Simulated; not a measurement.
# Simulated STM of Ta(100)-c(2x2)-In, hollow site, part 2 of 3

Aim: Tersoff-Hamann images and vacuum spectra of Ta(100)-c(2x2)-In, hollow site.

Plane-wave DFT, PBE, built-in PAW (the session's first sound run).

So far, work function, upper face (eV): step 2 (relaxation) 4.33.

## (3) Band densities for the images

This step: plane-wave DFT, PBE, built-in PAW; Tersoff-Hamann images.

In the Tersoff-Hamann model the current follows the density of the states between the Fermi level and the bias, at the tip's place. That density is a faint tail, so the mesh is dense, empty bands are added and converged tightly, and narrow windows give the spectrum.

Contents of input.yaml:

```yaml
crystal:
  lattice:
    - [4.6810468915, 0.0, 0.0]
    - [0.0, 4.6810468915, 0.0]
    - [0.0, 0.0, 25.7753946274]
  atoms:
    - { symbol: Ta, position: [0.0, 0.0, 0.3297718667] }
    - { symbol: Ta, position: [0.5, 0.5, 0.3297718667] }
    - { symbol: Ta, position: [0.0, 0.5, 0.3939803889] }
    - { symbol: Ta, position: [0.5, 0.0, 0.3939803889] }
    - { symbol: Ta, position: [0.0, 0.0, 0.458171875] }
    - { symbol: Ta, position: [0.5, 0.5, 0.458171875] }
    - { symbol: Ta, position: [0.0, 0.5, 0.522747161] }
    - { symbol: Ta, position: [0.5, 0.0, 0.524245959] }
    - { symbol: Ta, position: [0.0, 0.0, 0.5830199529] }
    - { symbol: Ta, position: [0.5, 0.5, 0.5830199529] }
    - { symbol: In, position: [0.5, 0.0, 0.6537026737] }
kpoints:
  mp_grid: { grid: [14, 14, 1] }
hamiltonian:
  xc: pbe
scf:
  occupations: { method: fermi_dirac, width: 0.05 }
  convergence: { dr2_threshold: 1.0e-09 }
  n_extra_bands: 23
efield:
  axis: 3
  dipole_correction: true
  ramp_position: 0.97
  ramp_width: 0.06
output:
  band_densities:
    - { e_range: [-0.2, 0] }
    - { e_range: [-0.7, 0] }
    - { e_range: [-1.5, 0] }
    - { e_range: [0, 0.2] }
    - { e_range: [0, 0.7] }
    - { e_range: [0, 1.5] }
    - { e_range: [-2.0, -1.8] }
    - { e_range: [-1.8, -1.6] }
    - { e_range: [-1.6, -1.4] }
    - { e_range: [-1.4, -1.2] }
    - { e_range: [-1.2, -1.0] }
    - { e_range: [-1.0, -0.8] }
    - { e_range: [-0.8, -0.6] }
    - { e_range: [-0.6, -0.4] }
    - { e_range: [-0.4, -0.2] }
    - { e_range: [0.2, 0.4] }
    - { e_range: [0.4, 0.6] }
    - { e_range: [0.6, 0.8] }
    - { e_range: [0.8, 1.0] }
    - { e_range: [1.0, 1.2] }
    - { e_range: [1.2, 1.4] }
    - { e_range: [1.4, 1.6] }
    - { e_range: [1.6, 1.8] }
    - { e_range: [1.8, 2.0] }
  band_residual_tolerance: 0.0001
  dos: { projected: true, e_range: [-5, 4] }
  write_potential: true
  write_density: true
  volumetric_format: npy
```

Run with:

```
$ dft run input.yaml --threads 4 --pin off --max-ram 6144MiB --backend cpu --events-out ev --progress --plain --runs-dir out
```

Numbers of over 12 decimals in the logs are rounded to 6 here.

Output:

```text
[...]
Crystal: 11 atoms, lattice volume = 564.796 Å³
Basis set: ecut = 420 eV, 11039 PW (Γ)
Bands: 95, of which v1, the nominal top of the filled ones, is band 72 counted from 1 (71 counted from 0)
Symmetry: 8 space group operations
[...]
k-points: 36 of 196
[...]
SCF iter   1: F=—  HF=-104913.864113 eV  |F-HF|=—  |Δ(HF+E_count)|=         —  Δρ=7.09e-3  dr2=5.50e0  ethr=1.77e-3  p=-0.011 e·Å  D=-3.68e-3 V/Å  ΔV_dip=0.09 eV  dr2_dipole=1.26e0  V_vac-E_F(+/−)=4.29/4.19 eV  ⟨swp⟩=9.0  Hψ=16154  notcnv=0  defer=129
[...]
SCF iter  11: F=-104913.705250 eV  HF=-104913.705250 eV  |F-HF|=8.44e-10  |Δ(HF+E_count)|=   3.14e-9  Δρ=1.78e-7  dr2=9.93e-10  ethr=1.00e-12  p=-0.039 e·Å  D=-1.26e-2 V/Å  ΔV_dip=0.33 eV  dr2_dipole=8.72e-11  V_vac-E_F(+/−)=4.35/4.02 eV  ⟨swp⟩=20.1  Hψ=15549  notcnv=0
SCF 1 converged in 11 iterations: F = -104913.705250 eV  dr2 = 9.93e-10
[...]
WARN: The output density's exchange-correlation potential varies sharply where the density is thin. Do not read a vacuum level from v_tot or v_xc, or from such a field of the output density. On a cell that repeats whose density bears no net charge and no dipole along the vacuum's axis use v_es (v_loc + v_h of the components); under efield.dipole_correction with no amplitude use v_es + v_field, which holds any externa [...]
SCF converged after 11 iterations
Free energy (F): -104913.705250 eV
[...]
Internal energy: -104913.596737 eV  (E = F + TS)
E sigma→0 (E₀):  -104913.650993 eV
Entropy (-TS):   -0.108512 eV (-9.865 meV/atom)
Fermi energy:    3.914243 eV
Dipole field:    D = -0.012648 V/Å  (p = -0.039476 e·Å, saw-weighted, corrected)
Work function:   Φ+ = 4.3497 eV   Φ− = 4.0237 eV
[...]
--- Band table (eV; the first three rows and the last of 36) ---
  k-point 0: bands = [... 68 lower, 4.4113, 4.4113, 4.5668, 4.5668, 4.6967, 4.8512, 4.8512, 4.9152, ... 19 higher]
  k-point 1: bands = [... 68 lower, 4.3365, 4.3390, 4.4818, 4.5064, 4.6759, 4.6804, 4.7898, 5.0203, ... 19 higher]
  k-point 2: bands = [... 68 lower, 4.1008, 4.1301, 4.3167, 4.4103, 4.4277, 4.5100, 4.7610, 4.8797, ... 19 higher]
  k-point 35: bands = [... 68 lower, 3.6015, 3.6812, 3.6812, 3.7982, 4.4605, 4.5513, 4.5513, 4.5589, ... 19 higher]
--- Band densities, each state counted as filled ---
  window                                       electrons  max residual (eV)  cut levels
  e_range: [-0.2, 0]                            3.428571             5.5e-6           0
  e_range: [-0.7, 0]                           10.377551             5.5e-6           0
  e_range: [-1.5, 0]                           23.653061             5.5e-6           0
  e_range: [0, 0.2]                             2.081633             3.2e-5           0
  e_range: [0, 0.7]                             9.000000             4.9e-5           0
  e_range: [0, 1.5]                            16.295918             4.9e-5           0
  e_range: [-2, -1.8]                           1.571429             1.5e-6           0
  e_range: [-1.8, -1.6]                         2.428571             2.3e-6           0
  e_range: [-1.6, -1.4]                         2.867347             2.7e-6           0
  e_range: [-1.4, -1.2]                         3.867347             3.1e-6           0
  e_range: [-1.2, -1]                           3.714286             2.8e-6           0
  e_range: [-1, -0.8]                           3.020408             2.6e-6           0
  e_range: [-0.8, -0.6]                         3.040816             2.5e-6           0
  e_range: [-0.6, -0.4]                         2.071429             2.9e-6           0
  e_range: [-0.4, -0.2]                         2.938776             2.8e-6           0
  e_range: [0.2, 0.4]                           1.959184             4.0e-5           0
  e_range: [0.4, 0.6]                           3.744898             4.9e-5           0
  e_range: [0.6, 0.8]                           2.938776             3.4e-5           0
  e_range: [0.8, 1]                             1.877551             2.9e-5           0
  e_range: [1, 1.2]                             1.357143             3.5e-5           0
  e_range: [1.2, 1.4]                           1.469388             3.5e-5           0
  e_range: [1.4, 1.6]                           1.479592             3.2e-5           0
  e_range: [1.6, 1.8]                           1.591837             2.7e-5           0
  e_range: [1.8, 2]                             2.673469             3.4e-5           0
```

It took 2.6 min on 4 threads of Arm Neoverse N1, shared host; peak memory 2.6 GiB; 10 min of CPU time.

Reading the cycles: dr2 is the Hartree energy of the density residual (eV), the measure of convergence; HF is the Harris–Foulkes estimate of the energy, which meets the free energy F at convergence.

This step gave:

```yaml
energy_at_zero_smearing: -104913.6510 eV
work_function_upper_face: 4.350 eV
work_function_lower_face: 4.024 eV
dipole_along_the_normal: -0.03948 e·Å
decay_constant_at_minus_0p2_v: 1.209 Å⁻¹
decay_constant_at_minus_0p7_v: 1.221 Å⁻¹
decay_constant_at_minus_1p5_v: 1.235 Å⁻¹
decay_constant_at_plus_0p2_v: 1.193 Å⁻¹
decay_constant_at_plus_0p7_v: 1.186 Å⁻¹
decay_constant_at_plus_1p5_v: 1.117 Å⁻¹
step_between_the_vacuum_levels: 0.3260 eV
```

Tip height over the top atom over a1 and a2. Constant current at the density 3.482e-06 e/Å^3, sample bias +0.7 V.

Values in Å, 16 rows by 16 columns:
```
4.44 4.46 4.50 4.56 4.62 4.67 4.70 4.73 4.73 4.73 4.70 4.67 4.62 4.56 4.50 4.46
4.42 4.43 4.48 4.53 4.59 4.64 4.68 4.70 4.71 4.70 4.68 4.64 4.59 4.53 4.48 4.43
4.37 4.38 4.43 4.49 4.55 4.60 4.64 4.67 4.67 4.67 4.64 4.60 4.55 4.49 4.43 4.38
4.30 4.32 4.37 4.43 4.50 4.55 4.59 4.62 4.62 4.62 4.59 4.55 4.50 4.43 4.37 4.32
4.22 4.24 4.30 4.37 4.43 4.49 4.53 4.56 4.57 4.56 4.53 4.49 4.43 4.37 4.30 4.24
4.14 4.16 4.22 4.30 4.37 4.43 4.48 4.50 4.51 4.50 4.48 4.43 4.37 4.30 4.22 4.16
4.07 4.09 4.16 4.24 4.32 4.38 4.43 4.46 4.47 4.46 4.43 4.38 4.32 4.24 4.16 4.09
4.04 4.07 4.14 4.22 4.30 4.37 4.42 4.44 4.45 4.44 4.42 4.37 4.30 4.22 4.14 4.07
4.07 4.09 4.16 4.24 4.32 4.38 4.43 4.46 4.47 4.46 4.43 4.38 4.32 4.24 4.16 4.09
4.14 4.16 4.22 4.30 4.37 4.43 4.48 4.50 4.51 4.50 4.48 4.43 4.37 4.30 4.22 4.16
4.22 4.24 4.30 4.37 4.43 4.49 4.53 4.56 4.57 4.56 4.53 4.49 4.43 4.37 4.30 4.24
4.30 4.32 4.37 4.43 4.50 4.55 4.59 4.62 4.62 4.62 4.59 4.55 4.50 4.43 4.37 4.32
4.37 4.38 4.43 4.49 4.55 4.60 4.64 4.67 4.67 4.67 4.64 4.60 4.55 4.49 4.43 4.38
4.42 4.43 4.48 4.53 4.59 4.64 4.68 4.70 4.71 4.70 4.68 4.64 4.59 4.53 4.48 4.43
4.44 4.46 4.50 4.56 4.62 4.67 4.70 4.73 4.73 4.73 4.70 4.67 4.62 4.56 4.50 4.46
4.45 4.47 4.51 4.57 4.62 4.67 4.71 4.73 4.74 4.73 4.71 4.67 4.62 4.57 4.51 4.47
```
Columns: a1 from 0 to 0.938; rows upwards: a2 from 0 to 0.938.

Tip height over the top atom over a1 and a2. Constant current at the density 7.890e-05 e/Å^3, sample bias -0.2 V.

Values in Å, 16 rows by 16 columns:
```
2.88 2.91 2.98 3.06 3.14 3.21 3.26 3.29 3.30 3.29 3.26 3.21 3.14 3.06 2.98 2.91
2.85 2.87 2.94 3.03 3.11 3.18 3.23 3.26 3.27 3.26 3.23 3.18 3.11 3.03 2.94 2.87
2.79 2.82 2.89 2.97 3.06 3.13 3.18 3.21 3.22 3.21 3.18 3.13 3.06 2.97 2.89 2.82
2.71 2.74 2.81 2.90 2.99 3.06 3.11 3.14 3.15 3.14 3.11 3.06 2.99 2.90 2.81 2.74
2.62 2.65 2.72 2.81 2.90 2.97 3.03 3.06 3.07 3.06 3.03 2.97 2.90 2.81 2.72 2.65
2.53 2.56 2.63 2.72 2.81 2.89 2.94 2.98 2.99 2.98 2.94 2.89 2.81 2.72 2.63 2.56
2.46 2.48 2.56 2.65 2.74 2.82 2.87 2.91 2.92 2.91 2.87 2.82 2.74 2.65 2.56 2.48
2.42 2.46 2.53 2.62 2.71 2.79 2.85 2.88 2.89 2.88 2.85 2.79 2.71 2.62 2.53 2.46
2.46 2.48 2.56 2.65 2.74 2.82 2.87 2.91 2.92 2.91 2.87 2.82 2.74 2.65 2.56 2.48
2.53 2.56 2.63 2.72 2.81 2.89 2.94 2.98 2.99 2.98 2.94 2.89 2.81 2.72 2.63 2.56
2.62 2.65 2.72 2.81 2.90 2.97 3.03 3.06 3.07 3.06 3.03 2.97 2.90 2.81 2.72 2.65
2.71 2.74 2.81 2.90 2.99 3.06 3.11 3.14 3.15 3.14 3.11 3.06 2.99 2.90 2.81 2.74
2.79 2.82 2.89 2.97 3.06 3.13 3.18 3.21 3.22 3.21 3.18 3.13 3.06 2.97 2.89 2.82
2.85 2.87 2.94 3.03 3.11 3.18 3.23 3.26 3.27 3.26 3.23 3.18 3.11 3.03 2.94 2.87
2.88 2.91 2.98 3.06 3.14 3.21 3.26 3.29 3.30 3.29 3.26 3.21 3.14 3.06 2.98 2.91
2.89 2.92 2.99 3.07 3.15 3.22 3.27 3.30 3.31 3.30 3.27 3.22 3.15 3.07 2.99 2.92
```
Columns: a1 from 0 to 0.938; rows upwards: a2 from 0 to 0.938.

Tip height over the top atom over a1 and a2. Constant current at the density 1.737e-04 e/Å^3, sample bias -0.7 V.

Ten even steps from '_' (2.36 Å) to '@' (3.33 Å):
```
++++**##%%%%@@@@@@@@@@%%%%##**++
==++++**##%%@@@@@@@@@@%%##**++++
====++**####%%%%@@%%%%####**++==
----==++**####%%%%%%####**++==--
::::--==++****######****++==--::
....::--==++++******++++==--::..
____..::--==++++++++++==--::..__
____..::--====++++++====--::..__
____..::--==++++++++++==--::..__
....::--==++++******++++==--::..
::::--==++****######****++==--::
----==++**####%%%%%%####**++==--
====++**####%%%%@@%%%%####**++==
==++++**##%%@@@@@@@@@@%%##**++++
++++**##%%%%@@@@@@@@@@%%%%##**++
++++**##%%@@@@@@@@@@@@@@%%##**++
```
Columns: a1 from 0 to 0.938; rows upwards: a2 from 0 to 0.938.

Tip height over the top atom over a1 and a2. Constant current at the density 2.472e-04 e/Å^3, sample bias -1.5 V.

Values in Å, 16 rows by 16 columns:
```
2.85 2.89 2.96 3.06 3.15 3.22 3.28 3.31 3.32 3.31 3.28 3.22 3.15 3.06 2.96 2.89
2.82 2.85 2.93 3.02 3.11 3.19 3.25 3.28 3.29 3.28 3.25 3.19 3.11 3.02 2.93 2.85
2.76 2.79 2.87 2.96 3.06 3.13 3.19 3.22 3.24 3.22 3.19 3.13 3.06 2.96 2.87 2.79
2.67 2.71 2.79 2.88 2.98 3.06 3.11 3.15 3.16 3.15 3.11 3.06 2.98 2.88 2.79 2.71
2.58 2.61 2.69 2.79 2.88 2.96 3.02 3.06 3.07 3.06 3.02 2.96 2.88 2.79 2.69 2.61
2.47 2.51 2.59 2.69 2.79 2.87 2.93 2.96 2.98 2.96 2.93 2.87 2.79 2.69 2.59 2.51
2.39 2.42 2.51 2.61 2.71 2.79 2.85 2.89 2.90 2.89 2.85 2.79 2.71 2.61 2.51 2.42
2.36 2.39 2.47 2.58 2.67 2.76 2.82 2.85 2.87 2.85 2.82 2.76 2.67 2.58 2.47 2.39
2.39 2.42 2.51 2.61 2.71 2.79 2.85 2.89 2.90 2.89 2.85 2.79 2.71 2.61 2.51 2.42
2.47 2.51 2.59 2.69 2.79 2.87 2.93 2.96 2.98 2.96 2.93 2.87 2.79 2.69 2.59 2.51
2.58 2.61 2.69 2.79 2.88 2.96 3.02 3.06 3.07 3.06 3.02 2.96 2.88 2.79 2.69 2.61
2.67 2.71 2.79 2.88 2.98 3.06 3.11 3.15 3.16 3.15 3.11 3.06 2.98 2.88 2.79 2.71
2.76 2.79 2.87 2.96 3.06 3.13 3.19 3.22 3.24 3.22 3.19 3.13 3.06 2.96 2.87 2.79
2.82 2.85 2.93 3.02 3.11 3.19 3.25 3.28 3.29 3.28 3.25 3.19 3.11 3.02 2.93 2.85
2.85 2.89 2.96 3.06 3.15 3.22 3.28 3.31 3.32 3.31 3.28 3.22 3.15 3.06 2.96 2.89
2.87 2.90 2.98 3.07 3.16 3.24 3.29 3.32 3.33 3.32 3.29 3.24 3.16 3.07 2.98 2.90
```
Columns: a1 from 0 to 0.938; rows upwards: a2 from 0 to 0.938.

Density over a1 and a2. Constant height 4.5 Å over the top atom, sample bias +1.5 V.

Ten even steps from '0' (0.38 × 1e-5 e/Å³) to '9' (2.09 × 1e-5 e/Å³):
```
2334678999876433
2234567888765432
2223456777654322
1122345666543221
0112234454432211
0001223333322100
0001122333221100
0000122222221000
0001122333221100
0001223333322100
0112234454432211
1122345666543221
2223456777654322
2234567888765432
2334678999876433
2335678999876533
```
Columns: a1 from 0 to 0.938; rows upwards: a2 from 0 to 0.938.

The local density of states 4 A over the top atom by energy, zero at the Fermi level; values in e/(Å³ eV):

```tsv
energy (eV)	mean over the cell	over In (atom 11)	over Ta (atom 9)
-1.90	4.1e-6	8.7e-6	3.3e-6
-1.70	1.5e-5	2.9e-5	1.3e-5
-1.50	8.6e-6	1.6e-5	7.4e-6
-1.30	5.9e-6	1.2e-5	4.9e-6
-1.10	6.9e-6	1.3e-5	5.8e-6
-0.90	7.1e-6	1.6e-5	5.6e-6
-0.70	1.4e-5	3.0e-5	1.2e-5
-0.50	1.6e-5	3.3e-5	1.3e-5
-0.30	1.8e-5	3.4e-5	1.5e-5
-0.10	3.6e-5	6.6e-5	3.2e-5
0.10	1.7e-5	3.5e-5	1.3e-5
0.30	1.4e-5	2.9e-5	1.1e-5
0.50	1.8e-5	3.3e-5	1.6e-5
0.70	2.4e-5	4.6e-5	2.3e-5
0.90	2.1e-5	4.6e-5	1.6e-5
1.10	2.4e-5	6.1e-5	1.7e-5
1.30	3.1e-5	6.8e-5	2.5e-5
1.50	4.9e-5	1.0e-4	3.9e-5
1.70	1.6e-4	3.0e-4	1.4e-4
1.90	1.6e-4	3.5e-4	1.3e-4
```

States from -0.7 to 0 eV. Table of planar mean of the window's density by height over the top atom:

```tsv
height over the top atom (Å)	planar mean of the window's density (e/Å³)
1.50	0.00498
1.75	0.00298
2.00	0.00173
2.25	9.9e-4
2.50	5.6e-4
2.75	3.1e-4
3.00	1.7e-4
3.25	9.6e-5
3.50	5.3e-5
3.75	2.9e-5
4.00	1.6e-5
4.25	8.4e-6
4.50	4.6e-6
4.75	2.5e-6
5.00	1.3e-6
5.25	7.1e-7
5.50	3.8e-7
5.75	2.1e-7
6.00	1.1e-7
6.25	6.0e-8
6.50	3.3e-8
6.75	1.8e-8
7.00	1.0e-8
```

Projected DOS per atom over height of the atomic layer and energy from the Fermi level. Layers: Ta2 Ta2 Ta2 Ta2 Ta2 In from below.

Ten even steps from '_' (0.10 states/eV) to '@' (3.17 states/eV), each cell a mean:
```
..------..__
..----==::__
..::--::..__
........::::
++::::..--::
--..::__::..
--__..__::..
==..__..==..
@@::....--::
--::::::--==
==::----====
==::==----..
++==**==++__
====--====..
::::__....__
..::..::::..
::--::--::__
----::::..__
..::::::..__
__......____
____..______
__________..
```
Columns: height of the atomic layer (Å) from 8.5 to 16.8 (not evenly spaced); rows upwards: energy from the Fermi level (eV) from -4.97 to 3.92.

Band density in the ca plane at fractional y = 0.000, with atoms of Ta and In within 0.2 Å of it.

Ten steps, logarithmic in the rise over the least value, from '0' (0.000 Å⁻³) to '9' (0.078 Å⁻³), each cell a mean:
```
78787533577777666799897655433210000000000000
78886544577777666799898776543210000000000000
66776655666666666677788777654321000000000000
45667766766566777766677766665421000000000000
44556877765556788766555466565431000000000000
34445777645556777765543477555431000000000000
44456877755556777765554477565431000000000000
45567877765566788766666555665421000000000000
56666656666566666666777777665321000000000000
67876544567666666788888776654311000000000000
78887544577777666799898765543210000000000000
77787533577667666688886555432210000000000000
```
Columns run along c (16.0 Å, from fractional 0.31 to 0.93 of the cell), rows up along a (4.7 Å). Atoms in or near the plane, at fractional coordinates: Ta at (0.33, 0.00), Ta at (0.39, 0.50), Ta at (0.46, 0.00), Ta at (0.52, 0.50), Ta at (0.58, 0.00), In at (0.65, 0.50).

Band density in the ca plane at fractional y = 0.000, with atoms of Ta and In within 0.2 Å of it.

Ten steps, logarithmic in the rise over the least value, from '0' (0.00 Å⁻³) to '9' (0.18 Å⁻³), each cell a mean:
```
88898765688887666799898665432210000000000000
88887666788887666799998766543210000000000000
67777667777777777778888776654321000000000000
55667788777677788877777666665421000000000000
45567988866667889876665466565431000000000000
44445877655666778865553577566431000000000000
44556888766667888876554477566431000000000000
45567888876667888876666555665421000000000000
56677777777777777777777777665321000000000000
78887666778887767788888776654211000000000000
89888766688987666799998765543210000000000000
88799765578776666788887655432110000000000000
```
Columns run along c (16.0 Å, from fractional 0.31 to 0.93 of the cell), rows up along a (4.7 Å). Atoms in or near the plane, at fractional coordinates: Ta at (0.33, 0.00), Ta at (0.39, 0.50), Ta at (0.46, 0.00), Ta at (0.52, 0.50), Ta at (0.58, 0.00), In at (0.65, 0.50).

Band density in the ca plane at fractional y = 0.000, with atoms of Ta and In within 0.2 Å of it.

Ten steps, logarithmic in the rise over the least value, from '0' (0.00 Å⁻³) to '9' (0.31 Å⁻³), each cell a mean:
```
99899766689998777899998765432110000000000000
89998777799998777899998765543210000000000000
77888777888888878888887766654311000000000000
66778888887778899887776655665321000000000000
56678999977778999987665455565421000000000000
55667988866667888976653577566431000000000000
55667999876667999976654466565431000000000000
56678999987778999987766545665421000000000000
67778888888888888888777666654321000000000000
78888777889998777899988766543210000000000000
99998776799998777899998765432210000000000000
98899766689887667898898655432110000000000000
```
Columns run along c (16.0 Å, from fractional 0.31 to 0.93 of the cell), rows up along a (4.7 Å). Atoms in or near the plane, at fractional coordinates: Ta at (0.33, 0.00), Ta at (0.39, 0.50), Ta at (0.46, 0.00), Ta at (0.52, 0.50), Ta at (0.58, 0.00), In at (0.65, 0.50).

By hand: a state at energy E under a flat barrier decays with κ = 0.512 √(barrier in eV) Å⁻¹. For the window at +0.2 V the mean barrier is 4.35 − (+0.10) = 4.25 eV, so κ = 1.06 Å⁻¹ for states at the zone centre; the fit gives 1.19 Å⁻¹. It is larger, as for states with momentum along the surface, which decay faster.

Over the biases and setpoints the corrugation runs from 0.49 to 1.5 Å.

[end of part 2 of 3]

[Logs are printed without paths, hosts, clocks, repeated set-up lines and the standing remarks that a program may print on its own settings, such as how far it seeks lower states.]

[Hosts, paths, dates, database ids (printed as entryN), source tags and the programs' standing remarks are cut or masked in the printed files.]
